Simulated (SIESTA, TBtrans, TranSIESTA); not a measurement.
# Green-function transport: 4 layers of MgO(001) between Au(100) leads (partly relaxed at zero bias, lead layers held)

Which level of theory is enough for the transmission of 4 layers of MgO(001) between Au(100) leads (partly relaxed at zero bias, lead layers held)? The current runs along the third cell vector; the first and last atoms are layers of the leads.

Program: SIESTA 5.4.2, TranSIESTA 5.4.2 and TBtrans 5.4.2. Level of theory: PBE, numerical atomic orbitals (DZP), PseudoDojo norm-conserving files converted to PSML; periodic bulk run, in the first sound run; inputs show where later runs differ. Results are calculated unless marked as measured.

## (1) Starting point

The cell holds 20 atoms: 12 Au, 4 O and 4 Mg. Its edges and angles: a = 2.949 Å, b = 2.949 Å, c = 34.495 Å, α = 90.0°, β = 90.0°, γ = 90.0°. Regions: left electrode layer, 4 atoms (4 Au); scattering region, 12 atoms (4 Au, 4 O and 4 Mg); right electrode layer, 4 atoms (4 Au). The structure's axis is c.

## (2) Relaxation with the leads held

Contact distances set the coupling to the leads, so they are relaxed before any transport step; the lead layers are held so that they stay copies of the electrode cell.

Input file RELAX.fdf:

```
SystemLabel RELAX
NumberOfAtoms 20
NumberOfSpecies 3
%block ChemicalSpeciesLabel
  1 79 Au
  2 8 O
  3 12 Mg
%endblock ChemicalSpeciesLabel
LatticeConstant 1.0 Ang
%block LatticeVectors
  2.948635 0.000000 0.000000
  0.000000 2.948635 0.000000
  0.000000 0.000000 34.495000
%endblock LatticeVectors
AtomicCoordinatesFormat Ang
%block AtomicCoordinatesAndAtomicSpecies
  0.000000 0.000000 1.042500 1
  1.474318 1.474318 3.127500 1
  0.000000 0.000000 5.212500 1
  1.474318 1.474318 7.297500 1
  0.000000 0.000000 9.382500 1
  1.474318 1.474318 11.467500 1
  1.474318 1.474318 14.067500 2
  0.000000 0.000000 14.067500 3
  0.000000 0.000000 16.187500 2
  1.474318 1.474318 16.187500 3
  1.474318 1.474318 18.307500 2
  0.000000 0.000000 18.307500 3
  0.000000 0.000000 20.427500 2
  1.474318 1.474318 20.427500 3
  0.000000 0.000000 23.027500 1
  1.474318 1.474318 25.112500 1
  0.000000 0.000000 27.197500 1
  1.474318 1.474318 29.282500 1
  0.000000 0.000000 31.367500 1
  1.474318 1.474318 33.452500 1
%endblock AtomicCoordinatesAndAtomicSpecies
XC.Functional GGA
XC.Authors PBE
PAO.BasisSize DZP
PAO.EnergyShift 0.01 Ry
PAO.SplitNorm 0.15
Mesh.Cutoff 250 Ry
ElectronicTemperature 800 K
Spin non-polarized
MaxSCFIterations 70
SCF.MustConverge true
SCF.DM.Tolerance 0.001
SCF.H.Tolerance 0.01 eV
SCF.Mixer.Method Pulay
SCF.Mixer.Weight 0.05
SCF.Mixer.History 10
WriteMullikenPop 1
%block kgrid.MonkhorstPack
  6 0 0 0.0
  0 6 0 0.0
  0 0 2 0.0
%endblock kgrid.MonkhorstPack
Diag.ParallelOverK true
MD.TypeOfRun Broyden
MD.Steps 16
MD.MaxForceTol 0.08 eV/Ang
MD.MaxDispl 0.15 Ang
Geometry.Must.Converge false
WriteForces true
WriteMDXmol true
%block Geometry.Constraints
  atom [1 -- 4]
  atom [17 -- 20]
%endblock Geometry.Constraints
```

Launch:

```console
$ OMP_NUM_THREADS=1 mpirun -n 8 siesta RELAX.fdf > relax.out
```

Output:

```text
[set-up: chosen lines alone; mixer, timer, moment and ruler lines and repeats of a warning are left out throughout]
                           *  WELCOME TO SIESTA  *
reinit: Reading from file RELAX.fdf
reinit: System Label: RELAX
Semicore shell(s) with  8 electrons included in the valence for Au
Semicore shell(s) with  8 electrons included in the valence for Mg
%block PAO.Basis                 # Define Basis set
# WARNING: This information might be incomplete!
Au                    5                    # Species label, number of l-shells
 n=5   0   1                         # n, l, Nzeta
   2.437
   1.000
 n=6   0   2                         # n, l, Nzeta
   6.130      4.444
   1.000      1.000
 n=5   1   1                         # n, l, Nzeta
   2.867
   1.000
 n=6   1   1                         # n, l, Nzeta
   6.130
   1.000
 n=5   2   2                         # n, l, Nzeta
   4.668      3.122
   1.000      1.000
O                     2                    # Species label, number of l-shells
 n=2   0   2                         # n, l, Nzeta
   3.532      2.299
[... further lines left out ...]
   scf:   66   534141.894089   435186.963789   435186.936256414.585183********************
   scf:   67   414094.312846   421634.276395   421634.243856 69.066943********************
   scf:   68   379876.387868   400521.341777   400521.316774198.008909********************
   scf:   69   445379.545516   422087.243258   422087.221325214.846907********************
   scf:   70   420979.123019   421387.282488   421387.261822109.767622********************
SCF_NOT_CONV: SCF did not converge in maximum number of steps (required).
[...]
Stopping Program from Node:    0
```

Elapsed: 5.4 min, on 8 MPI ranks of Arm Neoverse V2, shared host; peak memory 1.6 GiB.

No converged result was reached; the numbers in the log don't describe the system.

One of the self-consistent cycles on the way hit its cap; the geometry one move past that of the least force is carried on.

## (3) One principal layer of the lead

This step: PBE, numerical atomic orbitals (DZP), PseudoDojo norm-conserving files converted to PSML; periodic bulk run (SIESTA 5.4.2).

System of this step: principal layer of the lead. Symmetry: Fm-3m, No. 225, cubic system. Conventional cell: a = 4.170 Å, b = 4.170 Å, c = 4.170 Å, α = 90.00°, β = 90.00°, γ = 90.00°. Nearest to Au lie 12 Au at 2.95 Å.

First the electrode alone: a periodic run of one principal layer, saved for the self-energies. Its Fermi level is the reference for all that follows.

Input file ELEC.fdf:

```
SystemLabel ELEC
NumberOfAtoms 4
NumberOfSpecies 3
%block ChemicalSpeciesLabel
  1 79 Au
  2 8 O
  3 12 Mg
%endblock ChemicalSpeciesLabel
LatticeConstant 1.0 Ang
%block LatticeVectors
  2.948635 0.000000 0.000000
  0.000000 2.948635 0.000000
  0.000000 0.000000 8.340000
%endblock LatticeVectors
AtomicCoordinatesFormat Ang
%block AtomicCoordinatesAndAtomicSpecies
  0.000000 0.000000 1.042500 1
  1.474318 1.474318 3.127500 1
  0.000000 0.000000 5.212500 1
  1.474318 1.474318 7.297500 1
%endblock AtomicCoordinatesAndAtomicSpecies
XC.Functional GGA
XC.Authors PBE
PAO.BasisSize DZP
PAO.EnergyShift 0.01 Ry
PAO.SplitNorm 0.15
Mesh.Cutoff 300 Ry
ElectronicTemperature 300 K
Spin non-polarized
MaxSCFIterations 200
SCF.MustConverge true
SCF.DM.Tolerance 0.0001
SCF.H.Tolerance 0.001 eV
SCF.Mixer.Method Pulay
SCF.Mixer.Weight 0.05
SCF.Mixer.History 10
WriteMullikenPop 1
%block kgrid.MonkhorstPack
  10 0 0 0.0
  0 10 0 0.0
  0 0 12 0.0
%endblock kgrid.MonkhorstPack
Diag.ParallelOverK true
TS.HS.Save true
TS.DE.Save true
```

Launch:

```console
$ OMP_NUM_THREADS=1 mpirun -n 8 siesta ELEC.fdf > dzp.lead.out
```

Output:

```text
[set-up: chosen lines alone; mixer, timer, moment and ruler lines and repeats of a warning are left out throughout]
                           *  WELCOME TO SIESTA  *
reinit: Reading from file ELEC.fdf
reinit: System Label: ELEC
Semicore shell(s) with  8 electrons included in the valence for Au
Semicore shell(s) with  8 electrons included in the valence for Mg
%block PAO.Basis                 # Define Basis set
# WARNING: This information might be incomplete!
Au                    5                    # Species label, number of l-shells
 n=5   0   1                         # n, l, Nzeta
   2.437
   1.000
 n=6   0   2                         # n, l, Nzeta
   6.130      4.444
   1.000      1.000
 n=5   1   1                         # n, l, Nzeta
   2.867
   1.000
 n=6   1   1                         # n, l, Nzeta
   6.130
   1.000
 n=5   2   2                         # n, l, Nzeta
   4.668      3.122
   1.000      1.000
O                     2                    # Species label, number of l-shells
 n=2   0   2                         # n, l, Nzeta
   3.532      2.299
   1.000      1.000
 n=2   1   2 P   1                   # n, l, Nzeta, Polarization, NzetaPol
   4.300      2.782
   1.000      1.000
Mg                    4                    # Species label, number of l-shells
 n=2   0   1                         # n, l, Nzeta
   2.332
   1.000
 n=3   0   2                         # n, l, Nzeta
   7.124      5.248
   1.000      1.000
 n=2   1   1                         # n, l, Nzeta
   2.593
   1.000
 n=3   1   1                         # n, l, Nzeta
   7.124
   1.000
%endblock PAO.Basis
siesta: System type = bulk
initatomlists: Number of atoms, orbitals, and projectors:      4    76   100
redata: Spin configuration                          = none
redata: Mesh Cutoff                                 =   300.0000 Ry
redata: Max. number of SCF Iter                     =      200
Total number of electrons:    76.000000
siesta: k-grid: Number of k-points = 660
Attempting to read DM from file... Failed...
InitMesh: MESH = 32 x 32 x 90 = 92160
InitMesh: Mesh cutoff (required, used) =   300.000   321.851 Ry
[...]
iscf     Eharris(eV)        E_KS(eV)     FreeEng(eV)     dDmax    Ef(eV) dHmax(eV)
   scf:    1   -16092.784867   -16112.467434   -16112.471942  1.787945  0.631340 12.001559
   scf:    2   -16118.298302   -16115.436039   -16115.440260  0.102286  0.353362 10.620249
   scf:    3   -16130.434177   -16125.903196   -16125.906714  0.648263 -1.442355  0.136045
   scf:    4   -16125.871098   -16125.890259   -16125.893683  0.018762 -1.513485  0.258978
   scf:    5   -16125.912508   -16125.904945   -16125.908507  0.017784 -1.565467  0.027566
   scf:    6   -16125.903676   -16125.904481   -16125.908062  0.004289 -1.556071  0.050522
   scf:    7   -16125.905256   -16125.904973   -16125.908539  0.003198 -1.553857  0.006355
   scf:    8   -16125.904980   -16125.904977   -16125.908543  0.000300 -1.554951  0.000699
mix: Pulay -- inversion failed, > SVD [rank/size] 3 / 7
   scf:    9   -16125.904978   -16125.904977   -16125.908543  0.000038 -1.555093  0.000080
SCF Convergence by DM+H criterion
max |DM_out - DM_in|         :     0.0000380481
max |H_out - H_in|      (eV) :     0.0000799936
SCF cycle converged after 9 iterations
[...]
siesta: E_KS(eV) =           -16125.9050
[...]
Max    0.005074    constrained
[...]
siesta: Final energy (eV):
siesta:  Band Struct. =   -2503.349806
siesta:       Kinetic =    4621.134144
siesta:       Hartree =    2960.153385
siesta:         Edftu =       0.000000
siesta:       Eso     =       0.000000
siesta:    Ext. field =       0.000000
siesta:         Exch. =   -2668.231951
siesta:         Corr. =    -164.988900
siesta:     Bulk bias =       0.000000
siesta:   Exch.-corr. =   -2833.220852
siesta:  Ion-electron =  -11011.815154
siesta:       Ion-ion =   -9862.156501
siesta:       Ekinion =       0.000000
siesta: D3 dispersion =       0.000000
siesta:         Total =  -16125.904977
siesta:         Fermi =      -1.555093
[...]
WARNING: BASIS_ENTHALPY and BASIS_HARRIS_ENTHALPY files are deprecated. They will be removed in future releases.
[...]
Mulliken Atomic Populations:
Atom #   charge [q] valence [e]  Species
     1    -0.000000   19.000000  Au
     2     0.000000   19.000000  Au
     3    -0.000000   19.000000  Au
     4     0.000000   19.000000  Au
--------------------
 Total     0.000000
[...]
Job completed
Job completed
```

It took 5.8 s on 8 MPI ranks; peak memory 1.3 GiB.

This step gave:

- free energy: -16125.9085 eV
- Fermi energy: -1.555 eV
- orbitals: 76
- largest coupling past the next principal layer: 0 eV

SIESTA lists orbital radii in bohr. The longest on the lead's atoms, 6.13 bohr, is 3.24 Å, so two such orbitals overlap up to 6.49 Å; the nearest atoms of layers two apart are 10.63 Å apart. The projectors of the pseudopotentials let the Hamiltonian reach a little farther than the overlap.

The open system couples each principal layer to its neighbours alone. The stored Hamiltonian has no element past the next layer.

[end of part 1 of 4]

[Logs are printed without paths, hosts, clocks, repeated set-up lines and the standing remarks that a program may print on its own settings, such as how far it seeks lower states.]

[Hosts, paths, dates, database ids (printed as entryN), source tags and the programs' standing remarks are cut or masked in the printed files.]

[The hand estimate by Mott's formula is printed only where it lies within 25 % of the full integral.]
